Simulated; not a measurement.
# Sc2NS2 MXene monolayer in a perpendicular field, part 2 of 4

What dipole does a perpendicular field induce in the Sc2NS2 MXene monolayer? A positive field points along +c.

Plane-wave DFT, PBE-D3(BJ), built-in PAW (the session's first sound run).

So far. Step 2 (Relaxing the slab): The lattice constant a goes from 3.155 to 3.293 Å.

**3. Atoms held, field 0**

A sawtooth potential applies the field, turning back in the middle of the vacuum. With the dipole correction the typed value is the field outside the slab. The induced dipole is small, so the SCF threshold is tight.

The cell differs from the one that the last finished run ended in (c 43.244 → 23.879 Å).

Input file input.yaml:

```yaml
crystal:
  lattice:
    - [3.2932554525, 0.0, 0.0]
    - [-1.6466277262, 2.852042883, 0.0]
    - [0.0, 0.0, 23.8786255291]
  atoms:
    - { symbol: S, position: [0.3333333333, 0.6666666667, 0.3769061158] }
    - { symbol: Sc, position: [0.6666666667, 0.3333333333, 0.4468581115] }
    - { symbol: "N", position: [0.0, 0.0, 0.5] }
    - { symbol: Sc, position: [0.3333333333, 0.6666666667, 0.5531418885] }
    - { symbol: S, position: [0.6666666667, 0.3333333333, 0.6230938842] }
kpoints:
  mp_grid: { grid: [18, 18, 1] }
  band_path:
    path: [[0, 0, 0], [0.5, 0, 0], [0.33333333, 0.33333333, 0], [0, 0, 0]]
    npoints: 16
hamiltonian:
  xc: pbe
  dispersion: d3bj
scf:
  occupations: { method: fermi_dirac, width: 0.02585 }
  convergence: { dr2_threshold: 1.0e-10 }
efield:
  axis: 3
  dipole_correction: true
  ramp_position: 0.97
  ramp_width: 0.06
  amplitude: 0
output:
  dos: { projected: true, e_range: [-6, 5] }
  bader: true
  write_potential: true
  write_density: true
  volumetric_format: npy
  elf: true
```

The run is started by

```bash
dft run input.yaml --threads 4 --pin off --max-ram 6144MiB --backend cpu --events-out ev --progress --plain --runs-dir out
```

Numbers of over 12 decimals in the logs are rounded to 6 here.

What it wrote:

```text
[...]
Crystal: 5 atoms, lattice volume = 224.280 Å³
Basis set: ecut = 420 eV, 4495 PW (Γ)
Bands: 25, of which v1, the nominal top of the filled ones, is band 20 counted from 1 (19 counted from 0)
Symmetry: 6 space group operations
k-points: 37 of 324 (time reversal used)
[...]
SCF iter   1: F=—  HF=-6468.166289 eV  |F-HF|=—  |Δ(HF+E_count)|=         —  Δρ=3.03e-3  dr2=3.02e-2  ethr=1.77e-3  p=0.000 e·Å  D=6.39e-14 V/Å  ΔV_dip=-0.00 eV  dr2_dipole=1.14e-7  V_vac-E_F(+/−)=6.91/6.91 eV  ⟨swp⟩=8.1  Hψ=4810  notcnv=0
efield: sawtooth ramp at fractional position 0.9700 (set: `efield.ramp_position`, or a place that a band, a saddle search or an elastic batch's reference lends), width 0.0600; the density the first Hamiltonian is built on has a dipole p = 0.000 e·Å; the dipole correction subtracts the counter field D = 6.39e-14 V/Å, which shifts the + side's vacuum level by -0.00 eV against the − side's; the planar-averaged density in the ramp window peaks in size at 5.6e-6 e/Å³
[...]
SCF iter   2: F=—  HF=-6468.171830 eV  |F-HF|=—  |Δ(HF+E_count)|=   5.54e-3  Δρ=4.24e-3  dr2=4.91e-2  ethr=7.73e-5  p=-0.000 e·Å  D=-1.09e-5 V/Å  ΔV_dip=0.00 eV  dr2_dipole=3.32e-8  V_vac-E_F(+/−)=6.73/6.73 eV  ⟨swp⟩=3.2  Hψ=1998  notcnv=0  defer=40
[...]
SCF iter  10: F=-6468.162498 eV  HF=-6468.162498 eV  |F-HF|=3.64e-12  |Δ(HF+E_count)|=  4.03e-10  Δρ=5.51e-8  dr2=1.25e-11  ethr=1.00e-12  p=-0.000 e·Å  D=-8.25e-9 V/Å  ΔV_dip=0.00 eV  dr2_dipole=4.03e-15  V_vac-E_F(+/−)=6.78/6.78 eV  ⟨swp⟩=9.5  Hψ=2751  notcnv=0
SCF 1 converged in 10 iterations: F = -6468.162498 eV  dr2 = 1.25e-11
[...]
NSCF: frozen V_eff on 49 k-points
efield: sawtooth ramp at fractional position 0.9700 (kept from the solve that this one continues, or follows in the run), width 0.0600; the density the first Hamiltonian is built on has a dipole p = -0.000 e·Å; the dipole correction subtracts the counter field D = -8.25e-9 V/Å, which shifts the + side's vacuum level by +0.00 eV against the − side's; the planar-averaged density in the ramp window peaks in size at 9.5e-8 e/Å³
WARN: The output density's exchange-correlation potential varies sharply where the density is thin. Do not read a vacuum level from v_tot or v_xc, or from such a field of the output density. On a cell that repeats whose density bears no net charge and no dipole along the vacuum's axis use v_es (v_loc + v_h of the components); under efield.dipole_correction with no amplitude use v_es + v_field, which holds any externa [...]
SCF converged after 10 iterations
Free energy (F): -6468.162498 eV
[...]
Internal energy: -6468.156960 eV  (E = F + TS)
E sigma→0 (E₀):  -6468.159729 eV
Entropy (-TS):   -0.005537 eV (-1.107 meV/atom)
Fermi energy:    -1.220787 eV
Dipole field:    D = 0.000000 V/Å  (p = 0.000000 e·Å, saw-weighted, corrected)
Work function:   Φ+ = 6.7821 eV   Φ− = 6.7821 eV
Levels:          The Fermi level and band energies are counted from a zero that moves with the ramp; work functions are not
[...]
--- Band table (eV; the first three rows and the last of 37) ---
  k-point 0: bands = [... 16 lower, -0.9180, -0.9180, -0.1969, -0.1969, 1.2788, 1.3611, 1.3611, 2.3187, ... 1 higher]
  k-point 1: bands = [... 16 lower, -0.9932, -0.9377, -0.4664, -0.2963, 1.2560, 1.4127, 1.4536, 2.3957, ... 1 higher]
  k-point 2: bands = [... 16 lower, -1.2010, -1.0890, -1.0001, -0.5187, 1.0607, 1.5877, 1.6578, 2.4234, ... 1 higher]
  k-point 36: bands = [... 16 lower, -3.3467, -3.3467, -2.6210, -2.6210, 2.0574, 2.0574, 2.1163, 3.2005, ... 1 higher]
--- Bader charges: 5 sites ---
  site symbol  charge [e]  shift [e]
     0      S     -0.8310     0.0003
     1     Sc      1.7367     0.0005
     2      N     -1.8113     0.0005
     3     Sc      1.7367     0.0005
     4      S     -0.8310     0.0003
  estimated error of the sums over rays = 8.4e-4 e
```

Elapsed: 9.4 s, on 4 threads of AMD EPYC 9R45, shared host; peak memory 0.67 GiB.

Reading the cycles: dr2 is the Hartree energy of the density residual (eV), the measure of convergence; HF is the Harris–Foulkes estimate of the energy, which meets the free energy F at convergence.

This step gave:

| Property | Result |
| --- | --- |
| energy at zero smearing | -6468.1597 eV |
| work function, upper face | 6.782 eV |
| dipole along the normal | 8.97e-8 e·Å |

Running mean over a fixed 2.5 Å (it still follows the layers) of the planar mean; the ramp of the sawtooth is left out. The electron's electrostatic potential energy less the Fermi level by z:

```
z (Å)  electron's electrostatic potential energy less the Fermi level (eV)
  3.0                                                                 6.78
  3.5                                                                 6.78
  4.0                                                                 6.78
  4.5                                                                 6.78
  5.0                                                                 6.78
  5.5                                                                 6.78
  6.0                                                                 6.76
  6.5                                                                 6.67
  7.0                                                                 6.21
  7.5                                                                 4.49
  8.0                                                                 2.05
  8.5                                                               -0.110
  9.0                                                                -2.29
  9.5                                                                -5.38
 10.0                                                                -6.89
 10.5                                                                -6.83
 11.0                                                                -7.19
 11.5                                                                -7.43
 12.0                                                                -7.44
 12.5                                                                -7.42
 13.0                                                                -7.06
 13.5                                                                -6.83
 14.0                                                                -6.77
 14.5                                                                -4.65
 15.0                                                                -1.66
 15.5                                                                0.349
 16.0                                                                 2.65
 16.5                                                                 5.02
 17.0                                                                 6.39
 17.5                                                                 6.70
 18.0                                                                 6.77
 18.5                                                                 6.78
 19.0                                                                 6.78
 19.5                                                                 6.78
 20.0                                                                 6.78
 20.5                                                                 6.78
```

The density of states has structure finer than the step of the table below, so its rows give means over 0.2 eV, whole bins alone (the curve runs from -6 to 1.99 eV). Peaks (eV: height): -3.11: 12.6, -2.47: 7.70, -2.33: 17.6, -2.20: 19.2, -1.62: 20.5, -1.42: 9.28, -1.09: 7.27.

The density of states by energy, zero at the Fermi level; means over each step:

```
energy (eV)  density of states (states/eV a cell)
       -4.6                                3.4e-4
       -4.4                                 0.766
       -4.2                                  1.36
       -4.0                                  1.83
       -3.8                                  2.60
       -3.6                                  2.70
       -3.4                                  3.38
       -3.2                                  6.42
       -3.0                                  4.59
       -2.8                                  2.67
       -2.6                                  2.83
       -2.4                                  7.89
       -2.2                                  7.58
       -2.0                                  2.20
       -1.8                                  2.80
       -1.6                                  6.56
       -1.4                                  5.50
       -1.2                                  5.10
       -1.0                                  4.70
       -0.8                                  3.05
       -0.6                                  2.99
       -0.4                                  3.57
       -0.2                                  3.15
        0.0                                  2.32
        0.2                                  2.03
        0.4                                 0.701
        0.6                                 0.484
        0.8                                 0.629
        1.0                                 0.931
        1.2                                 0.878
        1.4                                 0.991
        1.6                                  1.10
        1.8                                  1.24
```

Projected DOS per atom over height of the atomic layer and energy from the Fermi level. Layers: S Sc N Sc S from below.

Ten even steps from '_' (0.00 states/eV) to '@' (2.92 states/eV), each cell a mean:
```
__..__..__
__..__..__
__..__..__
__________
..______..
--______--
==..__..==
--______--
**......**
**......**
--......--
::::@@::::
::..**..::
--..--..--
--..++..--
....==....
__..::..__
____..____
__________
__________
__________
__________
```
Columns: height of the atomic layer (Å) from 9 to 14.9 (not evenly spaced); rows upwards: energy from the Fermi level (eV) from -5.96 to 1.96.

Electronic bands along the path, in eV, zero at the Fermi level:

```
  point  band 17  band 18  band 19  band 20  band 21  band 22  band 23  band 24
      Γ     0.30     0.30     1.02     1.02     2.50     2.58     2.58     3.54
halfway    -1.35    -0.71    -0.10     0.18     1.50     3.36     3.50     3.50
      M    -1.62    -1.08    -0.43    -0.16     0.78     3.17     4.47     4.56
halfway    -1.64    -1.41    -1.24    -1.09     1.79     3.74     4.00     4.18
      K    -2.13    -2.13    -1.40    -1.40     3.28     3.28     3.34     4.42
halfway    -1.29    -1.03    -0.53    -0.43     2.14     2.58     3.81     4.16
      Γ     0.30     0.30     1.02     1.02     2.50     2.58     2.58     3.54
```

Valence density in the ca plane at fractional y = 0.333, with atoms of Sc and S within 0.2 Å of it. It is the smooth field of the valence electrons, not physical close to the nuclei.

Ten steps, logarithmic in the rise over the least value, from '0' (0.0 e/Å³) to '9' (7.1 e/Å³), each cell a mean:
```
00000000000001223334654322222345543100000000
00000000000000112248986321123455554210000000
00000000000000111259997311123465465310000000
00000000000000112258997311123455555310000000
00000000000001122346775322223455554200000000
00000000000001233333433333222334432100000000
00000000000002344432223343333222221000000000
00000000000012344432223444443222211000000000
00000000000001334332223333333233321000000000
```
Columns run along c (16.0 Å, from fractional 0.14 to 0.81 of the cell), rows up along a (3.3 Å). Atoms in or near the plane, at fractional coordinates: Sc at (0.45, 0.67), S at (0.62, 0.67).

ELF in the ca plane at fractional y = 0.333, with atoms of Sc and S within 0.2 Å of it. It is the smooth field of the valence electrons, not physical close to the nuclei.

Ten even steps from '0' (0.00) to '9' (0.92), each cell a mean:
```
00000000000012456413541232102588998742000000
00000000000000122127675111125886699974100000
00000000000000000046246101137882179974200000
00000000000000011037466101126884389974100000
00000000000001344215663122113788899853100000
00000000000124677631211453101368886521000000
00000000000246888762114763111124432100000000
00000000000247888863125773121012210000000000
00000000000136788741013663110146654210000000
```
Columns run along c (16.0 Å, from fractional 0.14 to 0.81 of the cell), rows up along a (3.3 Å). Atoms in or near the plane, at fractional coordinates: Sc at (0.45, 0.67), S at (0.62, 0.67).

Electrostatic potential energy in the ca plane at fractional y = 0.333, with atoms of Sc and S within 0.2 Å of it. With pseudopotentials it is smooth inside the atoms' cores, unlike the true potential.

Values in eV, 5 rows by 16 columns, each cell a mean:
```
  6   6   6   6   6   5   4   1 -18 -19  -1  -2  -9 -21   3   5
  6   6   6   6   6   5   5   0 -31 -32  -2   1 -20 -32   0   5
  6   6   6   6   6   5   4   1 -19 -20  -1  -2 -10 -22   3   5
  6   6   6   6   6   5   2  -3  -2  -2  -1  -9  -2   2   5   6
  6   6   6   6   6   5   2  -3  -2  -2  -1  -9  -2   2   5   6
```
Columns run along c (16.0 Å, from fractional 0.08 to 0.75 of the cell; values clipped at the 3rd and 97th percentile), rows up along a (3.3 Å). Atoms in or near the plane, at fractional coordinates: Sc at (0.45, 0.67), S at (0.62, 0.67).

The work function of the upper face is 6.78 eV.

**4. Atoms held, field 0.1 V/Å**

Edit input.yaml of step 3 so:

```diff
@@ -27,6 +27,4 @@
   ramp_width: 0.06
-  amplitude: 0
+  amplitude: 0.1
 output:
-  dos: { projected: true, e_range: [-6, 5] }
-  bader: true
   write_potential: true
@@ -34,2 +32 @@
   volumetric_format: npy
-  elf: true
```

What it wrote:

```text
[...]
Crystal: 5 atoms, lattice volume = 224.280 Å³
Basis set: ecut = 420 eV, 4495 PW (Γ)
Bands: 25, of which v1, the nominal top of the filled ones, is band 20 counted from 1 (19 counted from 0)
Symmetry: 6 space group operations
k-points: 37 of 324 (time reversal used)
[...]
k-point 0: bands = [... 16 lower, -0.9182, -0.9182, -0.1972, -0.1972, 1.2784, 1.3609, 1.3609, 2.3183, ... 1 higher]
  k-point 1: bands = [... 16 lower, -0.9935, -0.9380, -0.4667, -0.2965, 1.2557, 1.4123, 1.4534, 2.3953, ... 1 higher]
  k-point 2: bands = [... 16 lower, -1.2014, -1.0891, -1.0004, -0.5189, 1.0604, 1.5874, 1.6575, 2.4230, ... 1 higher]
  k-point 36: bands = [... 16 lower, -3.3523, -3.3417, -2.6322, -2.6103, 2.0552, 2.0589, 2.1160, 3.2002, ... 1 higher]
[key lines of the parts left out:]
SCF converged after 13 iterations
Free energy (F): -6468.164523 eV
Fermi energy:    -1.221077 eV
Dipole field:    D = 0.032679 V/Å  (p = 0.040504 e·Å, saw-weighted, corrected)
```

The job ended after 4.2 s (4 threads; peak memory 0.65 GiB).

The dipole is 0.0405 e·Å.

**5. Atoms held, field -0.1 V/Å**

Edit input.yaml of step 4 so:

```diff
@@ -27,3 +27,3 @@
   ramp_width: 0.06
-  amplitude: 0.1
+  amplitude: -0.1
 output:
```

What it wrote:

```text
[...]
Crystal: 5 atoms, lattice volume = 224.280 Å³
Basis set: ecut = 420 eV, 4495 PW (Γ)
Bands: 25, of which v1, the nominal top of the filled ones, is band 20 counted from 1 (19 counted from 0)
Symmetry: 6 space group operations
k-points: 37 of 324 (time reversal used)
[...]
k-point 0: bands = [... 16 lower, -0.9182, -0.9182, -0.1972, -0.1972, 1.2784, 1.3609, 1.3609, 2.3183, ... 1 higher]
  k-point 1: bands = [... 16 lower, -0.9935, -0.9380, -0.4667, -0.2965, 1.2557, 1.4123, 1.4534, 2.3953, ... 1 higher]
  k-point 2: bands = [... 16 lower, -1.2014, -1.0891, -1.0004, -0.5189, 1.0604, 1.5874, 1.6575, 2.4230, ... 1 higher]
  k-point 36: bands = [... 16 lower, -3.3523, -3.3417, -2.6322, -2.6103, 2.0552, 2.0589, 2.1160, 3.2002, ... 1 higher]
[key lines of the parts left out:]
SCF converged after 13 iterations
Free energy (F): -6468.164523 eV
Fermi energy:    -1.221077 eV
Dipole field:    D = -0.032680 V/Å  (p = -0.040505 e·Å, saw-weighted, corrected)
```

Wall time 4.2 s (4 threads); peak memory 0.64 GiB; 16 s of CPU time.

The dipole is -0.0405 e·Å.

**6. Atoms held, field 0.5 V/Å**

Edit input.yaml of step 5 so:

```diff
@@ -27,3 +27,3 @@
   ramp_width: 0.06
-  amplitude: -0.1
+  amplitude: 0.5
 output:
```

What it wrote:

```text
[...]
Crystal: 5 atoms, lattice volume = 224.280 Å³
Basis set: ecut = 420 eV, 4495 PW (Γ)
Bands: 25, of which v1, the nominal top of the filled ones, is band 20 counted from 1 (19 counted from 0)
Symmetry: 6 space group operations
k-points: 37 of 324 (time reversal used)
[...]
k-point 0: bands = [... 16 lower, -0.9253, -0.9253, -0.2036, -0.2036, 1.2695, 1.3542, 1.3542, 2.3088, ... 1 higher]
  k-point 1: bands = [... 16 lower, -1.0007, -0.9451, -0.4729, -0.3029, 1.2477, 1.4045, 1.4467, 2.3858, ... 1 higher]
  k-point 2: bands = [... 16 lower, -1.2104, -1.0934, -1.0076, -0.5251, 1.0531, 1.5784, 1.6508, 2.4152, ... 1 higher]
  k-point 36: bands = [... 16 lower, -3.3670, -3.3271, -2.6826, -2.5731, 2.0410, 2.0596, 2.1088, 3.1935, ... 1 higher]
[key lines of the parts left out:]
SCF converged after 15 iterations
Free energy (F): -6468.213141 eV
Fermi energy:    -1.228137 eV
Dipole field:    D = 0.163473 V/Å  (p = 0.202617 e·Å, saw-weighted, corrected)
```

It took 4.5 s on 4 threads; peak memory 0.65 GiB; 17 s of CPU time.

The dipole is 0.203 e·Å.

**7. Single point, field -0.3 V/Å**

Edit input.yaml of step 6 so:

```diff
@@ -27,4 +27,6 @@
   ramp_width: 0.06
-  amplitude: 0.5
+  amplitude: -0.3
 output:
+  dos: { projected: true, e_range: [-6, 5] }
+  bader: true
   write_potential: true
@@ -32 +34,2 @@
   volumetric_format: npy
+  elf: true
```

What it wrote:

```text
[...]
Crystal: 5 atoms, lattice volume = 224.280 Å³
Basis set: ecut = 420 eV, 4495 PW (Γ)
Bands: 25, of which v1, the nominal top of the filled ones, is band 20 counted from 1 (19 counted from 0)
Symmetry: 6 space group operations
k-points: 37 of 324 (time reversal used)
[...]
k-point 36: bands = [... 16 lower, -3.3627, -3.3333, -2.6564, -2.5906, 2.0492, 2.0604, 2.1136, 3.1980, ... 1 higher]
--- Bader charges: 5 sites ---
  site symbol  charge [e]  shift [e]
     0      S     -0.8164     0.0003
     1     Sc      1.7362     0.0005
     2      N     -1.8112     0.0005
     3     Sc      1.7371     0.0005
     4      S     -0.8457     0.0003
  estimated error of the sums over rays = 8.6e-4 e
[key lines of the parts left out:]
SCF converged after 13 iterations
Free energy (F): -6468.180727 eV
Fermi energy:    -1.223420 eV
Dipole field:    D = -0.098054 V/Å  (p = -0.121533 e·Å, saw-weighted, corrected)
```

The job ended after 10 s (4 threads; peak memory 0.65 GiB).

The dipole is -0.122 e·Å.

(Continued in part 3 of 4.)

[Logs are printed without paths, hosts, clocks, repeated set-up lines and the standing remarks that a program may print on its own settings, such as how far it seeks lower states.]

[Hosts, paths, dates, database ids (printed as entryN), source tags and the programs' standing remarks are cut or masked in the printed files.]

[Maps of the electrostatic potential energy from the program leave out the sawtooth potential of an applied field or a dipole correction, so their vacuum need not be flat; planar profiles and work functions include it.]

[The density of states shown here was stored with 400 of the rows of the run's finer table, so its peaks can read low, often by over a quarter, or be missed, and its means over a window can be off by a tenth or more.]
